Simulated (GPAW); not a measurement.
# Sc(0001): dipole along the normal against field, fitted and tested on a withheld row

System: Sc(0001), 7 Sc in the cell. Cell as run: a = 3.310, b = 3.310, c = 31.828 Å, angles 90.0, 90.0, 60.0°, 7 atoms. From the study “Screening of a field by a 7-layer slab of Sc(0001)”.

Method: GPAW, PAW setups; slab in vacuum, relaxation; induced dipole against applied field (GPAW 26.7.0). Settings shared by all rows: cutoff 400 eV. The two faces differ by 0.052 eV, the step that the slab's dipole makes (e p/(ε0 A) gives 0.053 eV), so the dipole layer is needed. The lowest atoms were held at bulk positions, which alone makes the faces unlike. The in-plane lattice was kept as typed, which isn't the functional's own and leaves some strain; spin-orbit coupling and temperature are left out.

Computed values, one withheld:

| field (V/Å) | dipole along the normal (e·Å) |
| --- | --- |
| -0.2 | -0.2157 |
| -0.1 | ? |
| -0.05 | -0.0519 |
| 0 | 0.0028 |
| 0.05 | 0.0574 |
| 0.1 | 0.1120 |
| 0.2 | 0.2212 |
| 0.3 | 0.3306 |

Q: Fit the rows given and predict the dipole along the normal at field = -0.1 V/Å.

**Law.** In a weak field the induced dipole is proportional to the field, so the points should lie on a straight line whose intercept is the permanent dipole. In symbols, p = c0 + c1 F, with dipole along the normal in e·Å.

**Fit.** Least squares on 7 rows: the means are 0.0571429 for F and 0.0652 for the value; the sums about the means are Sxx = 0.162143 and Sxy = 0.177145. So c1 = Sxy/Sxx = 1.09252 and c0 = 0.0652 − c1 × 0.0571429 = 0.00277.

| field (V/Å) | computed | fit | computed − fit |
| --- | --- | --- | --- |
| -0.2 | -0.2157 | -0.21573 | 0.00003 |
| -0.05 | -0.0519 | -0.05186 | -0.00004 |
| 0 | 0.0028 | 0.00277 | 0.00003 |
| 0.05 | 0.0574 | 0.05740 | 0.00000 |
| 0.1 | 0.1120 | 0.11202 | -0.00002 |
| 0.2 | 0.2212 | 0.22127 | -0.00007 |
| 0.3 | 0.3306 | 0.33053 | 0.00007 |

The slope, 1.09 e Å²/V, is the response of the cell; times 14.40 eV Å it is a polarisability volume α of 15.7 Å³. Over the cell's area of 9.488 Å², 4πα/A = 20.8 Å, which in a slab model is d (1 − 1/ε).

**Prediction.** At field = -0.1 V/Å the law predicts -0.10648 e·Å. The computed value is -0.1065 e·Å, within one unit of its last digit of the prediction. The row lies between fitted rows, so this is an interpolation. The miss is of the size of the rounding of the printed values.

Wall times in the study that this comes from, which may hold more runs than are used here (GPAW, whole script, PBE, Sc, 7 atoms, k-mesh 11×11, cutoff 400 eV): 8 runs, 5.3 to 13 min each, on 1 thread of Intel Xeon 6975P-C (Granite Rapids), shared host.

[Hosts, paths, dates, database ids (printed as entryN), source tags and the programs' standing remarks are cut or masked in the printed files.]
